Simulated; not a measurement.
# CdSe monolayer under uniaxial strain along a, the zigzag direction, with the width clamped

Wanted: the shifts of the zone-centre modes of CdSe monolayer with strain.

Method: DFT PBEsol, scalar-relativistic, plane waves, PAW; PAW set soft_1.

**1. Starting point**

The cell holds 2 atoms: 1 Cd and 1 Se. Cell: a = 4.450 Å, b = 4.450 Å, c = 24.400 Å, α = 90.0°, β = 90.0°, γ = 120.0°. Vacuum lies along c. The height across the vacuum is the one that the program set for its solve, not the one typed.

Coordinates:

```cif
data_structure
_symmetry_space_group_name_H-M 'P 1'
_symmetry_Int_Tables_number 1
_cell_length_a 4.4500
_cell_length_b 4.4500
_cell_length_c 24.4000
_cell_angle_alpha 90.000
_cell_angle_beta 90.000
_cell_angle_gamma 120.000
_cell_volume 418.45
loop_
_atom_site_label
_atom_site_type_symbol
_atom_site_fract_x
_atom_site_fract_y
_atom_site_fract_z
_atom_site_occupancy
Cd1 Cd 0.33333 0.66667 0.41598 1
Se2 Se 0.66667 0.33333 0.40369 1
```

**2. Relaxation**

Harmonic phonons are second derivatives at a point where the forces vanish, and they are wanted at zero stress, so atoms and cell are relaxed first. The program lengthens the typed cell of 20.0 Å along the normal to 24.4 Å, as its cut-off of the electrostatics needs, and moves no atom.

input.yaml reads:

```yaml
crystal:
  lattice:
    - [4.45, 0.0, 0.0]
    - [-2.225, 3.85381, 0.0]
    - [0.0, 0.0, 20.0]
  atoms:
    - { symbol: Cd, position: [0.333333, 0.666667, 0.5075] }
    - { symbol: Se, position: [0.666667, 0.333333, 0.4925] }
  periodic: [true, true, false]
kpoints:
  mp_grid: { grid: [9, 9, 1] }
hamiltonian:
  xc: pbesol
  pseudopotentials: { kind: paw, paw: { folder: soft_1 }, xc_functional: pbe }
scf:
  occupations: { method: gaussian, width: 0.02 }
output:
  forces: true
  stress: true
  eigenvalues: true
  write_density: true
  write_potential: true
  elf: true
  volumetric_format: npy
relax:
  adjacent_minimum: "off"
  f_tol: 0.005
  max_steps: 80
  cell: { stress_2d_tol: 0.02 }
```

The run is started by

```sh
$ dft run input.yaml --threads 4 --pin off --max-ram 16384MiB --backend cpu --events-out ev --progress --plain --runs-dir out
```

Numbers of over 12 decimals in the logs are rounded to 6 here.

The log of the run:

```text
Warning: crystal.periodic: the lattice vector that does not repeat stood 0.000° off the slab's normal, 20.000 Å along it as the deck builds it. The run solves the slab on a vector along the normal, 24.400 Å long, with every atom where it was (on the deck's vector they left 19.70 Å outside them, and the widest stretch free of ions among them is 0.30 Å). A fractional position that the run reports is one of the run's ce [...]
Warning: the atoms were moved onto the symmetric positions of the space group found under crystal.symmetry.tolerance 1.0e-5 (fractional; no operation is sought that the atoms, as they stand in a round, miss by more than twice it, and no atom is moved by as much as it), and the run uses the moved positions. Before a round's move an operation carried an atom to 4.45e-6 Å from where it should land, the largest such dist [...]
crystal.periodic: the lattice vector that does not repeat stood 0.000° off the slab's normal, 20.000 Å along it as the deck builds it. The run solves the slab on a vector along the normal, 24.400 Å long, with every atom where it was (on the deck's vector they left 19.70 Å outside them, and the widest stretch free of ions among them is 0.30 Å). A fractional position that the run reports is one of the run's cell, which [...]
Engine: dft, aarch64-unknown-linux-gnu
Pseudopotentials: kind: paw
Pseudopotential: Cd, paw, valence charge 20, recommended cutoff 420 eV (normal), soft_1/Cd.paw
Pseudopotential: Se, paw, valence charge 16, recommended cutoff 420 eV (normal), soft_1/Se.paw
Functional definition: PBEsol
  exchange = pbesol_x
  correlation = pbesol_c
Crystal: 2 atoms, lattice volume = 418.447 Å³
Basis set: ecut = 420 eV, 8235 PW (Γ), exchange–correlation on 60×60×360 points (8 copies of the dense FFT grid, shifted against one another)
Bands: 22, of which v1, the nominal top of the filled ones, is band 18 counted from 1 (17 counted from 0)
Symmetry: 6 space group operations
Space group: P3m1 (ITA 156), of the structure as read, at distance tolerance 7.5e-5 Å
k-points: 12 of 81 (time reversal used)
Non-local potential: Cd, projectors of the file, l = 0: 3, l = 1: 2, l = 2: 2, l = 3: 1
Non-local potential: Se, projectors of the file, l = 0: 2, l = 1: 2, l = 2: 3, l = 3: 1
PAW form: soft (Blöchl's): semilocal exchange-correlation on the pseudo side does not see the compensation charge
PAW frozen core: Cd, regenerated for the run's functional, and the local potential with it (the file was generated under x = pbe(κ = 0.804, μ = 0.219515), c = pbe(β = 0.066725))
PAW frozen core: Se, regenerated for the run's functional, and the local potential with it (the file was generated under x = pbe(κ = 0.804, μ = 0.219515), c = pbe(β = 0.066725))
PAW one-centre angular grid: Cd, 590 points (default); XC on 64 Gauss nodes
PAW one-centre angular grid: Se, 590 points (default); XC on 64 Gauss nodes
Initial density: superposition of atomic densities (neutral atoms: chi_scale 0, normalization atom)
Initial wavefunctions: pseudopotential atomic-orbital guess
Functional: x = pbesol(κ = 0.804, μ = 0.123457), c = pbesol(β = 0.046)
SCF iter   1: F=—  HF=-13609.411735 eV  |F-HF|=—  |Δ(HF+E_count)|=         —  Δρ=1.35e-2  dr2=1.88e0  ethr=3.10e-3  ⟨swp⟩=12.7  Hψ=1791  notcnv=0
preconditioner: auto → Resta (q_TF=auto, 1.813 Å⁻¹)  ε∞=1.5  [insulator: Δε(μ)=1.706 eV  Ē_g=10.782 eV  σ=0.020 eV  W_gap=1.00  n_scr=56 (ndim 8)  ℏωp=7.7 eV  f_vac=0.815  D(μ)=0.00/eV (n_scr^D=0)  ε∞_Penn≈1.5  vacuum switching on, ρ_ref=8.4e-3 e/Å³]
SCF iter   2: F=—  HF=-13608.867150 eV  |F-HF|=—  |Δ(HF+E_count)|=   5.45e-1  Δρ=6.18e-3  dr2=1.81e-1  ethr=3.10e-3  ⟨swp⟩=4.2  Hψ=638  notcnv=0
SCF iter   3: F=—  HF=-13608.818063 eV  |F-HF|=—  |Δ(HF+E_count)|=   4.91e-2  Δρ=2.45e-3  dr2=3.33e-2  ethr=5.02e-4  ⟨swp⟩=4.0  Hψ=692  notcnv=0
SCF iter   4: F=—  HF=-13608.815207 eV  |F-HF|=—  |Δ(HF+E_count)|=   2.86e-3  Δρ=9.67e-4  dr2=7.53e-3  ethr=9.24e-5  ⟨swp⟩=4.0  Hψ=541  notcnv=0
SCF iter   5: F=—  HF=-13608.813718 eV  |F-HF|=—  |Δ(HF+E_count)|=   1.49e-3  Δρ=3.11e-4  dr2=3.11e-4  ethr=2.09e-5  ⟨swp⟩=3.9  Hψ=594  notcnv=0
SCF iter   6: F=—  HF=-13608.813827 eV  |F-HF|=—  |Δ(HF+E_count)|=   1.09e-4  Δρ=8.06e-5  dr2=2.23e-5  ethr=8.65e-7  ⟨swp⟩=2.4  Hψ=586  notcnv=0
SCF iter   7: F=—  HF=-13608.813831 eV  |F-HF|=—  |Δ(HF+E_count)|=   3.51e-6  Δρ=2.99e-5  dr2=3.27e-6  ethr=6.20e-8  ⟨swp⟩=2.9  Hψ=529  notcnv=0
SCF iter   8: F=—  HF=-13608.813834 eV  |F-HF|=—  |Δ(HF+E_count)|=   2.96e-6  Δρ=5.72e-6  dr2=8.45e-8  ethr=2.78e-10  ⟨swp⟩=17.2  Hψ=2855  notcnv=0
SCF iter   9: F=-13608.813834 eV  HF=-13608.813834 eV  |F-HF|=4.02e-9  |Δ(HF+E_count)|=   4.41e-8  Δρ=9.35e-7  dr2=3.66e-9  ethr=2.35e-10  ⟨swp⟩=14.2  Hψ=2123  notcnv=0
SCF 1 converged in 9 iterations: F = -13608.813834 eV  dr2 = 3.66e-9
  greatest PAW one-centre occupation: 1.000 electrons in one spin orbital (limit 2), on the Cd atom at site 0 (counted from 0), in its partial waves of l = 0
relax step   1: F+E_penalty+E_count = -13608.81383360 eV  Δ(F+E_penalty+E_count) = +0.000e0 eV  max|allowed force component| = 7.854e-2 eV/Å  Δτ_max = 0.0000 Å  P = -1.252 N/m  Ω = 418.447 Å³  fix = [c, alpha, beta]  reactions: c -0.000 N/m  (9 SCF iters, dr2 threshold 1.00e-7 eV, accepted)
Crystal: 2 atoms, lattice volume = 406.988 Å³
Basis set: ecut = 420 eV, 8031 PW (Γ), exchange–correlation on 60×60×360 points (8 copies of the dense FFT grid, shifted against one another)
Initial density: handed on by an earlier stage of this run
Initial wavefunctions: those handed on with the density
iter 1 solved again at ethr=4.98e-6 eV; its pass at ethr=3.10e-3 eV (dr2=1.79e-3 eV) is discarded
SCF iter   1: F=—  HF=-13608.840099 eV  |F-HF|=—  |Δ(HF+E_count)|=         —  Δρ=5.39e-4  dr2=1.84e-3  ethr=4.98e-6  ⟨swp⟩=3.3  Hψ=1863  notcnv=0
preconditioner: auto → Resta (q_TF=auto, 1.821 Å⁻¹)  ε∞=1.5  [insulator: Δε(μ)=1.218 eV  Ē_g=11.255 eV  σ=0.020 eV  W_gap=1.00  n_scr=44 (ndim 8)  ℏωp=7.8 eV  f_vac=0.821  D(μ)=0.00/eV (n_scr^D=0)  ε∞_Penn≈1.5  vacuum switching on, ρ_ref=9.2e-3 e/Å³]
SCF iter   2: F=—  HF=-13608.839595 eV  |F-HF|=—  |Δ(HF+E_count)|=   5.04e-4  Δρ=1.72e-4  dr2=9.89e-5  ethr=4.98e-6  ⟨swp⟩=2.0  Hψ=415  notcnv=0
SCF iter   3: F=—  HF=-13608.839561 eV  |F-HF|=—  |Δ(HF+E_count)|=   3.43e-5  Δρ=8.37e-5  dr2=2.64e-5  ethr=2.75e-7  ⟨swp⟩=3.1  Hψ=542  notcnv=0
SCF iter   4: F=—  HF=-13608.839563 eV  |F-HF|=—  |Δ(HF+E_count)|=   2.09e-6  Δρ=1.78e-5  dr2=2.08e-6  ethr=7.33e-8  ⟨swp⟩=2.5  Hψ=383  notcnv=0
SCF iter   5: F=—  HF=-13608.839563 eV  |F-HF|=—  |Δ(HF+E_count)|=   6.07e-7  Δρ=7.25e-6  dr2=6.79e-7  ethr=5.77e-9  ⟨swp⟩=3.0  Hψ=464  notcnv=0
SCF iter   6: F=-13608.839563 eV  HF=-13608.839563 eV  |F-HF|=4.14e-8  |Δ(HF+E_count)|=   2.66e-8  Δρ=2.76e-6  dr2=2.80e-8  ethr=5.56e-10  ⟨swp⟩=14.2  Hψ=2498  notcnv=0
SCF 2 converged in 6 iterations: F = -13608.839563 eV  dr2 = 2.80e-8
relax step   2: F+E_penalty+E_count = -13608.83956339 eV  Δ(F+E_penalty+E_count) = -2.573e-2 eV  max|allowed force component| = 1.440e-2 eV/Å  Δτ_max = 0.0133 Å  P = -0.377 N/m  Ω = 406.988 Å³  energy of the carried Pulay correction = +1.712e-4 eV  fix = [c, alpha, beta]  reactions: c -0.000 N/m  (6 SCF iters, dr2 threshold 2.00e-7 eV, accepted)
Crystal: 2 atoms, lattice volume = 402.125 Å³
Basis set: ecut = 420 eV, 7935 PW (Γ), exchange–correlation on 60×60×360 points (8 copies of the dense FFT grid, shifted against one another)
iter 1 solved again at ethr=1.06e-6 eV; its pass at ethr=3.10e-3 eV (dr2=3.82e-4 eV) is discarded
SCF iter   1: F=—  HF=-13608.841872 eV  |F-HF|=—  |Δ(HF+E_count)|=         —  Δρ=2.28e-4  dr2=3.22e-4  ethr=1.06e-6  ⟨swp⟩=3.2  Hψ=1828  notcnv=0
preconditioner: auto → Resta (q_TF=auto, 1.825 Å⁻¹)  ε∞=1.5  [insulator: Δε(μ)=1.243 eV  Ē_g=11.314 eV  σ=0.020 eV  W_gap=1.00  n_scr=44 (ndim 8)  ℏωp=7.9 eV  f_vac=0.822  D(μ)=0.00/eV (n_scr^D=0)  ε∞_Penn≈1.5  vacuum switching on, ρ_ref=9.3e-3 e/Å³]
SCF iter   2: F=—  HF=-13608.841787 eV  |F-HF|=—  |Δ(HF+E_count)|=   8.52e-5  Δρ=7.22e-5  dr2=2.55e-5  ethr=8.96e-7  ⟨swp⟩=2.1  Hψ=392  notcnv=0
SCF iter   3: F=—  HF=-13608.841790 eV  |F-HF|=—  |Δ(HF+E_count)|=   2.51e-6  Δρ=3.52e-5  dr2=6.45e-6  ethr=7.08e-8  ⟨swp⟩=2.8  Hψ=505  notcnv=0
SCF iter   4: F=—  HF=-13608.841790 eV  |F-HF|=—  |Δ(HF+E_count)|=   9.35e-8  Δρ=1.32e-5  dr2=1.67e-6  ethr=1.79e-8  ⟨swp⟩=2.4  Hψ=384  notcnv=0
SCF iter   5: F=-13608.841790 eV  HF=-13608.841789 eV  |F-HF|=8.45e-8  |Δ(HF+E_count)|=   1.22e-7  Δρ=3.28e-6  dr2=6.26e-8  ethr=5.56e-10  ⟨swp⟩=14.2  Hψ=2700  notcnv=0
SCF 3 converged in 5 iterations: F = -13608.841790 eV  dr2 = 6.26e-8
relax step   3: F+E_penalty+E_count = -13608.84178953 eV  Δ(F+E_penalty+E_count) = -2.226e-3 eV  max|allowed force component| = 1.034e-2 eV/Å  Δτ_max = 0.0017 Å  P = +0.038 N/m  Ω = 402.125 Å³  energy of the carried Pulay correction = +2.461e-4 eV  fix = [c, alpha, beta]  reactions: c +0.000 N/m  (5 SCF iters, dr2 threshold 2.00e-7 eV, accepted)
[...]
relax step   4: F+E_penalty+E_count = -13608.84190084 eV  Δ(F+E_penalty+E_count) = -1.113e-4 eV  max|allowed force component| = 4.999e-3 eV/Å  Δτ_max = 0.0200 Å  P = -0.003 N/m  Ω = 401.634 Å³  energy of the carried Pulay correction = +2.537e-4 eV  fix = [c, alpha, beta]  reactions: c -0.000 N/m  (7 SCF iters, dr2 threshold 6.68e-9 eV, accepted)
[...]
relax step   5: F+E_penalty+E_count = -13608.84192650 eV  Δ(F+E_penalty+E_count) = -2.566e-5 eV  max|allowed force component| = 7.149e-4 eV/Å  Δτ_max = 0.0075 Å  P = +0.001 N/m  Ω = 401.961 Å³  energy of the carried Pulay correction = +2.486e-4 eV  fix = [c, alpha, beta]  reactions: c +0.000 N/m  (9 SCF iters, accepted)
Initial wavefunctions: pseudopotential atomic-orbital guess (no wavefunctions were taken with the density)
iter 1 solved again at ethr=1.95e-7 eV; its pass at ethr=3.10e-3 eV (dr2=7.02e-5 eV) is discarded
SCF iter   1: F=—  HF=-13608.841653 eV  |F-HF|=—  |Δ(HF+E_count)|=         —  Δρ=1.88e-5  dr2=2.55e-7  ethr=1.95e-7  ⟨swp⟩=5.5  Hψ=2830  notcnv=0
preconditioner: auto → Resta (q_TF=auto, 1.825 Å⁻¹)  ε∞=1.5  [insulator: Δε(μ)=1.247 eV  Ē_g=11.300 eV  σ=0.020 eV  W_gap=1.00  n_scr=44 (ndim 8)  ℏωp=7.9 eV  f_vac=0.822  D(μ)=0.00/eV (n_scr^D=0)  ε∞_Penn≈1.5  vacuum switching on, ρ_ref=9.3e-3 e/Å³]
SCF iter   2: F=—  HF=-13608.841663 eV  |F-HF|=—  |Δ(HF+E_count)|=   9.93e-6  Δρ=8.77e-6  dr2=8.57e-8  ethr=7.09e-10  ⟨swp⟩=3.2  Hψ=580  notcnv=0
SCF iter   3: F=—  HF=-13608.841663 eV  |F-HF|=—  |Δ(HF+E_count)|=   5.27e-8  Δρ=3.10e-6  dr2=9.67e-9  ethr=2.38e-10  ⟨swp⟩=2.8  Hψ=405  notcnv=0
SCF iter   4: F=—  HF=-13608.841663 eV  |F-HF|=—  |Δ(HF+E_count)|=   3.93e-9  Δρ=4.58e-7  dr2=3.78e-10  ethr=2.69e-11  ⟨swp⟩=2.8  Hψ=543  notcnv=0
SCF iter   5: F=—  HF=-13608.841663 eV  |F-HF|=—  |Δ(HF+E_count)|=  2.36e-10  Δρ=1.60e-7  dr2=5.53e-11  ethr=1.05e-12  ⟨swp⟩=2.9  Hψ=487  notcnv=0
SCF iter   6: F=—  HF=-13608.841663 eV  |F-HF|=—  |Δ(HF+E_count)|=  2.00e-11  Δρ=4.54e-8  dr2=1.24e-11  ethr=1.00e-12  ⟨swp⟩=1.9  Hψ=288  notcnv=0
SCF iter   7: F=-13608.841663 eV  HF=-13608.841663 eV  |F-HF|=1.46e-11  |Δ(HF+E_count)|=  3.09e-11  Δρ=1.45e-8  dr2=5.82e-13  ethr=1.00e-12  ⟨swp⟩=10.8  Hψ=1526  notcnv=0
SCF 6 converged in 7 iterations: F = -13608.841663 eV  dr2 = 5.82e-13
relax step   6: F+E_penalty+E_count = -13608.84166263 eV  Δ(F+E_penalty+E_count) = +2.639e-4 eV  max|allowed force component| = 7.369e-4 eV/Å  Δτ_max = 0.0000 Å  P = +0.002 N/m  Ω = 401.961 Å³  fix = [c, alpha, beta]  reactions: c +0.000 N/m  stress off target by 1.83e-3 N/m on what of the cell is left free  SCF on the basis re-selected at this cell (its energy is not comparable with the rows above)  (7 SCF iters)
basis re-selected at this cell: Δ(F+E_penalty+E_count) = +2.639e-4 eV, ΔP = +0.000 N/m vs the last step (what re-selecting the basis moved, of the pressure what is left beyond the Pulay correction that the steps carried, after the strain that the cell walked since its last selection, with what the two solves' SCF thresholds leave and, on support functions, any second-order correction that the steps lacked; it is no m [...]
WARN: The output density's exchange-correlation potential varies sharply where the density is thin. Do not read a vacuum level from v_tot or v_xc, or from such a field of the output density. On a cell that repeats whose density bears no net charge and no dipole along the vacuum's axis use v_es (v_loc + v_h of the components); under efield.dipole_correction with no amplitude use v_es + v_field, which holds any externa [...]
SCF converged after 7 iterations
Free energy (F): -13608.841663 eV
Harris-Foulkes:  -13608.841663 eV  (|F-HF|=1.46e-11)
Internal energy: -13608.841663 eV  (E = F + TS)
E sigma→0 (E₀):  -13608.841663 eV
Fermi energy:    -5.078687 eV
--- Per-component energies (eV) ---
  E_band       = -1353.697174
  E_kinetic    = 551.137314
  E_local      = -45431.198258  (includes V_loc(G=0)·N_el)
  E_nonlocal   = -229.854225
  E_hartree    = 22393.535554
  E_xc         = -239.257449
  E_vxc        = -284.863127  (∫ρ·V_xc dr)
  E_paw        = -6115.987113  (= ΣΔE_a)
  E_vpaw       = -745.989973  (= ΣTr[D̂ρ^β])
  E_aug_tail   = -0.000042  (compensation charges beyond the density's cutoff)
  E_ewald      = 15461.432142
  E_core_change = 1.350413  (= ΣΔE_core)
  E_smearing   = -0.000000  (= −TS)
  E_closure    = 0.000000  (closes the sum)
  Σ components = -13608.841663   (vs F -13608.841663, Δ=0.00e0)
--- Forces (eV/Å), atoms counted from 1 ---
  atom   1  Cd     0.00000000    -0.00000000     0.00073691
  atom   2  Se    -0.00000000     0.00000000    -0.00073696
  max |Σ_I F_I| component: 5.66e-8 eV/Å
--- 2D stress c σ (N/m, compression-positive) ---
        0.001827       0.000000       0.000000
        0.000000       0.001827       0.000000
        0.000000       0.000000       0.000000
  P = ½ c Tr σ = 0.0018 N/m
--- Band table (eV; the first three rows and the last of 12) ---
  k-point 0: bands = [... 14 lower, -12.9371, -7.0167, -5.7023, -5.7023, -4.4553, -0.9211 (-0.9227°), -0.0636, 0.1966]
  k-point 1: bands = [... 14 lower, -12.9247, -6.9879, -6.4847, -5.8849, -3.6824, -0.8395 (-0.8407°), -0.0068, 0.2903]
  k-point 2: bands = [... 14 lower, -12.8924, -7.8144, -6.5945, -6.3016, -2.8167, -0.8227 (-0.8227°), 0.0858, 0.4684]
  k-point 11: bands = [... 14 lower, -12.6567, -9.3499, -8.1491, -5.8309, -1.6999, 0.0046, 1.0235, 1.6904]
  ° read free of the cell's end (the report's vacuum.weakly_bound_levels)
--- Relaxed structure (5 steps of the walk, 5 accepted, 1 SCFs on fresh bases) ---
  F+E_penalty+E_count = -13608.84166263 eV   max|allowed force component| = 7.369e-4 eV/Å   (the final SCF, on the basis selected at the relaxed cell)
  cell:  # Å, volume = 401.9607 Å³
    - [4.361457, 0.0, 0]
    - [-2.180728, 3.777132, 0]
    - [0, 0, 24.4]
  atoms:
    - { symbol: Cd, position: [0.333333, 0.666667, 0.415883] }
    - { symbol: Se, position: [0.666667, 0.333333, 0.403789] }
```

It took 23 s on 4 threads of Arm Neoverse V1, shared host; peak memory 0.71 GiB.

Step by step:

| step | energy less that of the first step (eV) | largest force component (eV/Å) | volume (Å³) |
| --- | --- | --- | --- |
| 1 | 0.0000 | 0.0785 | 418.45 |
| 2 | -0.0257 | 0.0144 | 406.99 |
| 3 | -0.0280 | 0.0103 | 402.13 |
| 4 | -0.0281 | 0.0050 | 401.63 |
| 5 | -0.0281 | 0.0007 | 401.96 |
| 6* | -0.0278 | 0.0007 | 401.96 |

Relaxation steps marked * repeat the geometry before them on a plane-wave basis chosen anew for their cell, so energy and pressure can jump there.

The run keeps the 6 symmetry operations that it works with, so distortions that break them were not tested.

| cell as run | before | after | change |
| --- | --- | --- | --- |
| a (Å) | 4.450 | 4.361 | -2.0 % |
| b (Å) | 4.450 | 4.361 | -2.0 % |

Final coordinates:

```
Cd Se
1.0
     4.36146    0.00000    0.00000
    -2.18073    3.77713    0.00000
     0.00000    0.00000   24.40000
Cd Se
1 1
Cartesian
  0.0000 2.5181 10.1475
  2.1807 1.2590 9.8525
```

This step gave:

```
gap on the k-mesh : 1.247 eV
area per atom     : 8.237 Å²
```

ELF in the ac plane at fractional y = 0.333, with atoms of Se within 0.2 Å of it. It is the smooth field of the valence electrons, not physical close to the nuclei.

Ten even steps from '_' (0.00) to '@' (0.82), each cell a mean:
```
____________________________
____________________________
____________________________
____________________________
____________________________
____________________________
____________________________
____________________________
____________________________
____________________________
____________________________
______________..........____
..........::==**######**==::
--::::::::++%%@@%%##%%@@%%**
--::..::--**%%%%**==++%%@@##
::______..==**%%@@@@@@@@##++
____________..--======--::..
____________________________
____________________________
____________________________
____________________________
____________________________
____________________________
____________________________
```
Columns run along a (4.4 Å), rows up along c (24.4 Å). Atoms in or near the plane, at fractional coordinates: Se at (0.67, 0.40).

Electrostatic potential energy in the ac plane at fractional y = 0.333, with atoms of Se within 0.2 Å of it. With pseudopotentials it is smooth inside the atoms' cores, unlike the true potential.

Ten even steps from '_' (-8.1 eV) to '@' (0.4 eV), each cell a mean:
```
@@@@@@@@@@@@@@@@@@@@@@@@@@@@
@@@@@@@@@@@@@@@@@@@@@@@@@@@@
@@@@@@@@@@@@@@@@@@@@@@@@@@@@
@@@@@@@@@@@@@@@@@@@@@@@@@@@@
@@@@@@@@@@@@@@@@@@@@@@@@@@@@
@@@@@@@@@@@@@@@@@@@@@@@@@@@@
@@@@@@@@@@@@@@@@@@@@@@@@@@@@
@@@@@@@@@@@@@@@@@@@@@@@@@@@@
@@@@@@@@@@@@@@@@@@@@@@@@@@@@
@@@@@@@@@@@@@@@@@@@@@@@@@@@@
@@@@@@@@@@@@@@@@@@@@@@@@@@@@
@@@@%%@@@@@@@@@@@@@@@@@@@@@@
%%%%##%%%%%%@@@@@@%%@@@@@@%%
++==--==++++--....::....::++
++++==++++==..__--++==____--
%%%%%%%%%%%%%%##**++++**%%%%
@@@@@@@@@@@@@@@@@@@@@@@@@@@@
@@@@@@@@@@@@@@@@@@@@@@@@@@@@
@@@@@@@@@@@@@@@@@@@@@@@@@@@@
@@@@@@@@@@@@@@@@@@@@@@@@@@@@
@@@@@@@@@@@@@@@@@@@@@@@@@@@@
@@@@@@@@@@@@@@@@@@@@@@@@@@@@
@@@@@@@@@@@@@@@@@@@@@@@@@@@@
@@@@@@@@@@@@@@@@@@@@@@@@@@@@
```
Columns run along a (4.4 Å; values clipped at the 3rd and 97th percentile), rows up along c (24.4 Å). Atoms in or near the plane, at fractional coordinates: Se at (0.67, 0.40).

(Part 1 of 3 ends here.)

[Logs are printed without paths, hosts, clocks, repeated set-up lines and the standing remarks that a program may print on its own settings, such as how far it seeks lower states.]

[Hosts, paths, dates, database ids (printed as entryN), source tags and the programs' standing remarks are cut or masked in the printed files.]
